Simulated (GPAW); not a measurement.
Computed results, one entry a study.

## Geometry or basis: what sets the conductance of a Ag chain with one C atom in line

The cell holds 15 atoms: 14 Ag and 1 C. Its edges and angles: a = 9.000 Å, b = 9.000 Å, c = 38.408 Å, α = 90.0°, β = 90.0°, γ = 90.0°. Regions: left lead, 7 atoms (7 Ag); channel, 1 atom (1 C); right lead, 7 atoms (7 Ag). Vacuum lies along a and b. The structure is stacked along c, and the current runs across the ab planes.

* method: GPAW LCAO, PAW setups; Landauer transmission from Green's functions with principal layers (ASE), zero bias (and 2 further levels or steps)
* program: GPAW 26.7.0
* settings of one run: DZP basis, PBE, grid spacing 0.2 Å, smearing width 0.1 eV, energies (-2, 2, 0.025) eV, broadening 0.0001 eV, 1×1×2 SCF mesh, 11 k-points along the leads, period 10.64 Å, temperature 300 K, bias (0.1, 0.2, 0.5, 1, 1.5, 2) V
* cost: 7 runs, 11 min in all on 1 thread of Arm Neoverse V2, shared host (the runs of this entry)
* notes: The leads kept an estimated spacing and the cell its length, so the junction may be under some tension or compression. The geometry comes from the orbital basis, which tends to overbind, and kept the symmetry of the start, so a structure of lower symmetry may lie lower. The currents use the zero-bias T(E) throughout, which holds only while the bias is small against the distance to the nearest feature.
* conductance: 0.703 G₀
* transmission at the Fermi level, mean of the spins: 0.704
* thermopower: 3.96 μV/K
* open channels of the lead there: 1

In the dzp basis the junction conducts 0.703 G₀ at 300 K, with T = 0.704 a spin at the Fermi level; the sz basis reaches that conductance within 10 %. Relaxation moved atoms by up to 0.047 Å and took the conductance from 0.727 to 0.703 G₀, as a ratio a larger change than the step from dzp to the minimal basis.

[Hosts, paths, dates, database ids (printed as entryN), source tags and the programs' standing remarks are cut or masked in the printed files.]
